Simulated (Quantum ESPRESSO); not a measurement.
# C K ELNES/XANES of LuC2 (Immm) from DFT, part 4 of 5

What does one-electron theory with a core hole give for the C K edge of LuC2 (Immm)?

Quantum ESPRESSO 7.5; X-ray absorption near-edge structure, plane-wave PAW LDA, one-electron final states by a Lanczos continued fraction.

So far. Step 8 (Spectrum with XCH, C atom 2): Main maxima below 24 eV (height): 0.4 eV (1.65), 5.2 eV (1.10), 7.6 eV (1.67), 15.1 eV (1.42) and 21.8 eV (0.96).  Step 8 (Spectrum with XCH, C atom 2): The total-energy difference is 286.07 eV. One term is added: -6.67 eV, since the hole is spin-paired here and a spin-polarised one costs that much less in the free atom (computed apart). The photon energy is then 279.40 eV.

### 11. Supercell with FCH, C atom 2

Level of this step: plane-wave PAW DFT, LDA, scalar-relativistic, self-consistent field (Quantum ESPRESSO).

The holes are 5.9 Å apart. The excited electron is left out and a uniform background balances the charge.

Changed against the first core-hole run: core hole to FCH.

scf.in

```
&control
   calculation='scf', prefix='x', pseudo_dir='../pp', outdir='tmp', tprnfor=.true.
/
&system
   ibrav=0, nat=12, ntyp=3, nbnd=47
   ecutwfc=43, ecutrho=400
   occupations='smearing', smearing='mv', degauss=0.015
   tot_charge=1
/
&electrons
   conv_thr=1.2e-07, electron_maxstep=120
   mixing_beta=0.5
/
ATOMIC_SPECIES
Lu 1.0 Lu.lda-spdn-kjpaw.UPF
C0 1.0 C.lda-n-kjpaw-1sch.UPF
C 1.0 C.lda-n-kjpaw.UPF
CELL_PARAMETERS angstrom
  3.55609233 -4.67350772 0.00000000
  3.55609233 4.67350772 0.00000000
  3.55609233 0.00000000 4.86301200
ATOMIC_POSITIONS crystal
Lu   0.00000000 0.00000000 0.00000000
Lu   0.50000000 0.50000000 0.00000000
Lu   0.75000000 0.25000000 0.50000000
Lu   0.25000000 0.75000000 0.50000000
C0   0.07010750 0.42989250 0.00000000
C    0.57010750 0.92989250 0.00000000
C    0.82010750 0.67989250 0.50000000
C    0.32010750 0.17989250 0.50000000
C    0.67989250 0.82010750 0.50000000
C    0.17989250 0.32010750 0.50000000
C    0.42989250 0.07010750 0.00000000
C    0.92989250 0.57010750 0.00000000
K_POINTS automatic
5 5 5 0 0 0
```

Run with:

```bash
$ OMP_NUM_THREADS=1 mpirun --oversubscribe --bind-to none -np 4 pw.x -nk 4 -in scf.in > scf.out
```

The log of the run:

```text
     [... banner and references ...]
[banner, memory and clock lines left out]
using ibrav=0 with symmetry is DISCOURAGED, use correct ibrav instead

     G-vector sticks info

     bravais-lattice index     =            0
     lattice parameter (alat)  =      11.0976  a.u.
     unit-cell volume          =    1090.8070 (a.u.)^3
     number of atoms/cell      =           12
     number of atomic types    =            3
     number of electrons       =        76.00
     number of Kohn-Sham states=           47
     kinetic-energy cutoff     =      43.0000  Ry
     charge density cutoff     =     400.0000  Ry
     scf convergence threshold =      1.2E-07
     mixing beta               =       0.5000
     number of iterations used =            8  plain     mixing
     Exchange-correlation= SLA  PZ   NOGX NOGC
                           (   1   1   0   0   0   0   0)

     celldm(1)=  11.097611  celldm(2)=   0.000000  celldm(3)=   0.000000
     celldm(4)=   0.000000  celldm(5)=   0.000000  celldm(6)=   0.000000

     crystal axes: (cart. coord. in units of alat)
               a(1) = (   0.605539  -0.795815   0.000000 )
               a(2) = (   0.605539   0.795815   0.000000 )
               a(3) = (   0.605539   0.000000   0.828085 )

     reciprocal axes: (cart. coord. in units 2 pi/alat)
               b(1) = (  0.825710 -0.628286 -0.603803 )
               b(2) = (  0.825710  0.628286 -0.603803 )
               b(3) = ( -0.000000  0.000000  1.207606 )

     PseudoPot. #1 for Lu:     Pseudo is Projector augmented-wave + core cor, Zval = 11.0

     ../pp/C.lda-n-kjpaw-1sch.UPF
     Pseudo is Projector augmented-wave + core cor, Zval =  5.0
[...]
negative rho (up, down):  8.007E-04 0.000E+00

     End of self-consistent calculation

          k = 0.0000 0.0000 0.0000 (  5183 PWs)   bands (ev):

   -45.2731 -45.2628 -45.2588 -45.2541 -16.1770 -16.1607 -16.1336 -16.1236
   -16.0639 -16.0288 -16.0258 -16.0183 -15.9605 -15.9598 -15.9434 -15.8861
    -6.3093  -4.5652  -4.0757  -3.7857   2.8009   3.9564   4.0106   4.0911
     4.2505   4.6017   5.1525   5.1658   5.3597   5.4028   5.4696   6.0002
     6.4477   6.4858   7.3233   7.4757   8.2591   9.6130  10.0729  10.2477
    11.3353  11.4781  11.4922  11.8067  13.1370  13.2937  13.7171

     [... bands of 26 further k-points ...]

     the Fermi energy is    10.4367 ev

!    total energy              =   -2747.17612026 Ry
     total all-electron energy =   -117022.572579 Ry
     estimated scf accuracy    <       0.00000004 Ry
     smearing contrib. (-TS)   =      -0.00133639 Ry
     internal energy E=F+TS    =   -2747.17478387 Ry

     The total energy is F=E-TS. E is the sum of the following terms:
     one-electron contribution =     -60.56573277 Ry
     hartree contribution      =      67.79242963 Ry
     xc contribution           =    -259.56893329 Ry
     ewald contribution        =    -344.57577070 Ry
     one-center paw contrib.   =   -2150.25677675 Ry

     convergence has been achieved in  12 iterations

     negative rho (up, down):  8.007E-04 0.000E+00

     Forces acting on atoms (cartesian axes, Ry/au):

     atom    1 type  1   force =     0.00626819    0.01290201   -0.00000000
     atom    2 type  1   force =    -0.00626819    0.01290201   -0.00000000
     atom    3 type  1   force =    -0.00000000   -0.00478220   -0.01555897
[...]
atom   11 type  3   force =     0.00000000   -0.04355533    0.00000000
     atom   12 type  3   force =     0.00000000   -0.04177174    0.00000000

     Total force =     0.124693     Total SCF correction =     0.000199

     XML data file, charge density, pseudopotentials, collected wavefunctions
```

It took 55 s on 4 MPI ranks of Arm Neoverse V1, shared host; peak memory 0.28 GiB; 3.6 min of CPU time.

Energy with the hole: -1592173.211 eV, cores included.

### 12. Spectrum with FCH, C atom 2

Changed against the first core-hole run: core hole to FCH.

xspectra.in

```
&input_xspectra
   calculation='xanes_dipole', edge='K'
   prefix='x', outdir='tmp', xiabs=2, xe0=10.4367
   xonly_plot=.false., x_save_file='xanes.sav'
   xniter=3000, xcheck_conv=20, xerror=0.005
   xcoordcrys=.false., xepsilon(1)=1, xepsilon(2)=0, xepsilon(3)=0
/
&plot
   xnepoint=413, xemin=-10, xemax=45, terminator=.true., cut_occ_states=.true.
   xgamma=0.4
/
&pseudos
   filecore='../C.wfc'
/
&cut_occ
   cut_desmooth=0.1, cut_stepl=0.05, cut_stepu=0.05, cut_ierror=1e-5
/
6 6 6 0 0 0
```

Run with:

```bash
$ OMP_NUM_THREADS=1 mpirun --oversubscribe --bind-to none -np 4 xspectra.x -nk 4 -in xspectra.in > xspectra.out
```

The log of the run:

```text
     [... banner and references ...]
Reading input_file

     calculation: xanes_dipole

     xepsilon  [cartesian coordinates]:   1.000000   0.000000   0.000000

     xonly_plot: FALSE
        => complete calculation: Lanczos + spectrum plot

     filecore (core-wavefunction file): ../C.wfc

     main plot parameters:
        cut_occ_states: TRUE
        gamma_mode:  constant
        -> using xgamma [eV]:  0.40
        xemin [eV]: -10.00
        xemax [eV]:  45.00
        xnepoint:  413
        xe0 [eV]:  10.436700 (energy zero read in input file)

[...]
Results of STEP 1 successfully written in x_save_file
     x_save_file name:
     ->  xanes.sav
     x_save_file version:  2

     ... End STEP 1 ...

     ... Begin STEP 2 ...

     The spectrum is calculated using the following parameters:
        xe0 [eV]:   10.4367
        the occupied states are elimintate from the spectrum
        xemin [eV]: -10.00
        xemax [eV]:  45.00
        xnepoint:  413
        constant broadening parameter [eV]:    0.400
        Core level energy [eV]:  -284.2
         (from electron binding energy of neutral atoms in X-ray data booklet)

     Cross-section successfully written in xanes.dat

     ... End STEP 2 ...

                                END JOB XSpectra
```

Run time: 7.1 min. Hardware: 4 MPI ranks; peak memory 0.21 GiB.

```tsv
E (eV)	first run	this run
-2.0	0.09	0.09
-1.0	0.21	0.22
0.0	1.15	1.19
1.0	1.42	1.53
2.0	0.90	0.93
3.0	0.78	0.84
4.0	0.65	0.59
5.0	1.05	0.96
6.0	1.05	1.04
7.0	1.53	1.42
8.0	1.58	1.63
9.0	1.24	1.33
10.0	0.78	0.82
11.0	0.66	0.66
12.0	0.82	0.80
13.0	0.89	0.90
14.0	0.92	0.90
15.0	1.41	1.35
16.0	1.06	1.08
17.0	0.81	0.84
18.0	0.64	0.66
19.0	0.63	0.61
20.0	0.77	0.72
21.0	0.84	0.79
22.0	0.91	0.94
23.0	0.72	0.70
24.0	0.79	0.73
25.0	0.76	0.78
26.0	0.74	0.74
27.0	0.67	0.65
28.0	0.65	0.63
29.0	0.61	0.63
30.0	0.47	0.49
31.0	0.41	0.40
32.0	0.49	0.47
```

Against the first run the r.m.s. difference is 6 %. Another feature, at 0.5 eV (1.79), becomes the highest below 16 eV; the one at 7.6 eV (1.67) is now at 7.9 eV (1.64).

The photon energy of the zero moves by -0.10 eV.

### 13. The atom with a core hole

The transition-state run needs a data set with half a core electron removed.

C.lda-n-kjpaw-1shch.ld1.in

```
&input
   title='C', zed=6., rel=1, iswitch=3, dft='PZ',
   config='1s1.5 2s2 2p2.5'
/
&inputp
   file_pseudopw='C.lda-n-kjpaw-1shch.UPF', author='',
   lpaw=.true.,
   pseudotype=3,
   lloc=-1,
   rcloc=0.9,
   which_augfun='PSQ',
   rmatch_augfun_nc=.true.,
   nlcc=.true.,
   new_core_ps=.true.,
   rcore=0.7,
   tm=.true.,
   zval=4.5,
   lgipaw_reconstruction=.true., use_paw_as_gipaw=.true.
/
4
2S  1  0  2.00  0.00  1.00  1.20  0.0
2S  1  0  0.00  3.00  1.00  1.20  0.0
2P  2  1  2.50  0.00  0.90  1.40  0.0
2P  2  1  0.00  0.05  0.90  1.40  0.0
```

Run with:

```bash
$ ld1.x < C.lda-n-kjpaw-1shch.ld1.in > C.lda-n-kjpaw-1shch.ld1.out
```

The log of the run:

```text
     [... banner and references ...]
PAW data will be used for GIPAW calculation
     --------------------------- All-electron run ----------------------------

     C
     scalar relativistic calculation

     atomic number is  6.00
     dft =PZ   lsd =0 sic =0 latt =0  beta=0.20 tr2=1.0E-14
     Exchange-correlation= PZ
                           (   1   1   0   0   0   0   0)
     mesh =1073 r(mesh) = 100.30751 a.u. xmin = -7.00 dx = 0.01250
     1 Ry =  13.60569312 eV, c = 137.03599908

     n l     nl                  e(Ry)          e(Ha)          e(eV)
[...]
2 1     2P   1( 2.50)       -0.48338       -0.48338        0.00000

     eps = 1.2E-17  iter =  4

     Etot =     -64.722561 Ry,     -32.361281 Ha,    -880.595308 eV
     Etotps =   -18.823243 Ry,      -9.411621 Ha,    -256.103262 eV

     Ekin =      15.078388 Ry,       7.539194 Ha,     205.151920 eV
     Encl =     -37.594488 Ry,     -18.797244 Ha,    -511.499060 eV
     Ehrt =      11.979847 Ry,       5.989924 Ha,     162.994126 eV
     Ecxc =      -8.286990 Ry,      -4.143495 Ha,    -112.750247 eV
     (Ecc =      -0.556155 Ry,      -0.278077 Ha,      -7.566868 eV)

     ---------------------- End of pseudopotential test ----------------------
```

It took 0.66 s on 1 MPI rank; peak memory 0.12 GiB.

### 14. Supercell with HCH, C atom 2

The holes are 5.9 Å apart. Half a hole is Slater's transition state, a compromise that weakens the attraction.

Changed against the first core-hole run: core hole from full to half.

Edit scf.in of step 11 so:

```diff
@@ -7,3 +7,3 @@
    occupations='smearing', smearing='mv', degauss=0.015
-   tot_charge=1
+   tot_charge=0.5
 /
@@ -15,3 +15,3 @@
 Lu 1.0 Lu.lda-spdn-kjpaw.UPF
-C0 1.0 C.lda-n-kjpaw-1sch.UPF
+C0 1.0 C.lda-n-kjpaw-1shch.UPF
 C 1.0 C.lda-n-kjpaw.UPF
```

Run with:

```bash
$ OMP_NUM_THREADS=1 mpirun --oversubscribe --bind-to none -np 4 pw.x -nk 4 -in scf.in > scf.out
```

The log of the run:

```text
     [... banner and references ...]
[banner, memory and clock lines left out]
using ibrav=0 with symmetry is DISCOURAGED, use correct ibrav instead

     G-vector sticks info

     bravais-lattice index     =            0
     lattice parameter (alat)  =      11.0976  a.u.
     unit-cell volume          =    1090.8070 (a.u.)^3
     number of atoms/cell      =           12
     number of atomic types    =            3
     number of electrons       =        76.00
     number of Kohn-Sham states=           47
     kinetic-energy cutoff     =      43.0000  Ry
     charge density cutoff     =     400.0000  Ry
     scf convergence threshold =      1.2E-07
     mixing beta               =       0.5000
     number of iterations used =            8  plain     mixing
     Exchange-correlation= SLA  PZ   NOGX NOGC
                           (   1   1   0   0   0   0   0)

     celldm(1)=  11.097611  celldm(2)=   0.000000  celldm(3)=   0.000000
     celldm(4)=   0.000000  celldm(5)=   0.000000  celldm(6)=   0.000000

     crystal axes: (cart. coord. in units of alat)
               a(1) = (   0.605539  -0.795815   0.000000 )
               a(2) = (   0.605539   0.795815   0.000000 )
               a(3) = (   0.605539   0.000000   0.828085 )

     reciprocal axes: (cart. coord. in units 2 pi/alat)
               b(1) = (  0.825710 -0.628286 -0.603803 )
               b(2) = (  0.825710  0.628286 -0.603803 )
               b(3) = ( -0.000000  0.000000  1.207606 )

     PseudoPot. #1 for Lu:     Pseudo is Projector augmented-wave + core cor, Zval = 11.0

     ../pp/C.lda-n-kjpaw-1shch.UPF
     Pseudo is Projector augmented-wave + core cor, Zval =  4.5
     Shape of augmentation charge: PSQ
[...]
Davidson diagonalization with overlap
     ethr =  1.00E-02,  avg # of iterations =  2.0

     total energy              =   -2743.61613969 Ry
     estimated scf accuracy    <       2.05350410 Ry

     iteration #  2     ecut=    43.00 Ry     beta= 0.50
     Davidson diagonalization with overlap
     ethr =  2.70E-03,  avg # of iterations =  3.0

     negative rho (up, down):  1.080E-02 0.000E+00

     total energy              =   -2744.14843471 Ry
     estimated scf accuracy    <       0.12421916 Ry

     iteration #  3     ecut=    43.00 Ry     beta= 0.50
     Davidson diagonalization with overlap
     ethr =  1.63E-04,  avg # of iterations =  5.2

     negative rho (up, down):  2.404E-02 0.000E+00

     total energy              =   -2744.17086564 Ry
     estimated scf accuracy    <       0.05828854 Ry

[...]
negative rho (up, down):  5.591E-02 0.000E+00

[...]
iteration #  9     ecut=    43.00 Ry     beta= 0.50
[...]
iteration # 10     ecut=    43.00 Ry     beta= 0.50
[...]
[... 100 further cycles ...]
     iteration #111     ecut=    43.00 Ry     beta= 0.50
[...]
iteration #112     ecut=    43.00 Ry     beta= 0.50
[...]
iteration #113     ecut=    43.00 Ry     beta= 0.50
[...]
iteration #119     ecut=    43.00 Ry     beta= 0.50
     Davidson diagonalization with overlap
     ethr =  5.72E-08,  avg # of iterations =  6.2

     negative rho (up, down):  6.466E-02 0.000E+00

     total energy              =   -2744.01306808 Ry
     estimated scf accuracy    <       0.78973343 Ry

     iteration #120     ecut=    43.00 Ry     beta= 0.50
     Davidson diagonalization with overlap
     ethr =  5.72E-08,  avg # of iterations =  6.6

     negative rho (up, down):  5.237E-02 0.000E+00

     total energy              =   -2744.05777275 Ry
     estimated scf accuracy    <       0.73505887 Ry

     End of self-consistent calculation

     convergence NOT achieved after 120 iterations: stopping

     XML data file, charge density
```

Wall time 9.5 min (4 MPI ranks); peak memory 0.28 GiB.

No converged result was reached; the numbers in the log don't describe the system.

The iterations didn't settle within their limit, so this step gives no result.

### 15. Supercell without a hole, the energy reference

The cell and mesh change for the next run, so it gets a reference energy of its own.

scf.in

```
&control
   calculation='scf', prefix='x', pseudo_dir='../pp', outdir='tmp', tprnfor=.true.
/
&system
   ibrav=0, nat=6, ntyp=2, nbnd=23
   ecutwfc=43, ecutrho=400
   occupations='smearing', smearing='mv', degauss=0.015
/
&electrons
   conv_thr=6.0e-08, electron_maxstep=120
   mixing_beta=0.5
/
ATOMIC_SPECIES
Lu 1.0 Lu.lda-spdn-kjpaw.UPF
C 1.0 C.lda-n-kjpaw.UPF
CELL_PARAMETERS angstrom
  -1.77804616 2.33675386 2.43150600
  1.77804616 -2.33675386 2.43150600
  3.55609233 4.67350772 0.00000000
ATOMIC_POSITIONS crystal
Lu   0.00000000 0.00000000 0.00000000
Lu   0.50000000 0.50000000 0.50000000
C    0.92989250 0.07010750 0.42989250
C    0.42989250 0.57010750 0.92989250
C    0.57010750 0.42989250 0.07010750
C    0.07010750 0.92989250 0.57010750
K_POINTS automatic
7 7 5 0 0 0
```

The log of the run:

```text
     [... banner and references ...]
[banner, memory and clock lines left out]
Found identity + ( -0.5000  0.5000 -0.5000) symmetry
     This is a supercell, fractional translations are disabled
     using ibrav=0 with symmetry is DISCOURAGED, use correct ibrav instead

     G-vector sticks info

     bravais-lattice index     =            0
     lattice parameter (alat)  =       7.2043  a.u.
     unit-cell volume          =     545.4035 (a.u.)^3
[...]
atom    2 type  1   force =     0.00000000    0.00000000    0.00000000
     atom    3 type  2   force =     0.00011139    0.01600335    0.00000000
     atom    4 type  2   force =     0.00011047    0.01600384    0.00000000
     atom    5 type  2   force =    -0.00011047   -0.01600384   -0.00000000
     atom    6 type  2   force =    -0.00011139   -0.01600335   -0.00000000

     Total force =     0.032008     Total SCF correction =     0.000114

     XML data file, charge density, pseudopotentials, collected wavefunctions
[key lines of the parts left out:]
!    total energy              =   -1370.98803995 Ry
the Fermi energy is    10.6306 ev
convergence has been achieved in  11 iterations
```

Elapsed: 24 s, on 4 MPI ranks; peak memory 0.16 GiB.

[end of part 4 of 5]

[Banner, clock and machine lines of the logs are left out without a mark of their own.]

[Logs are printed without paths, hosts, clocks, repeated set-up lines and the standing remarks that a program may print on its own settings, such as how far it seeks lower states.]

[Hosts, paths, dates, database ids (printed as entryN), source tags and the programs' standing remarks are cut or masked in the printed files.]

[Lists of maxima count a maximum above −3 eV only where it reaches 4 % of the highest in the window and stands out from its surroundings by 2 % of it (1.5 % where it reaches 55 %); shoulders and weaker maxima are passed over, and of the rest the first, up to two pre-edge ones and the few strongest are named.]
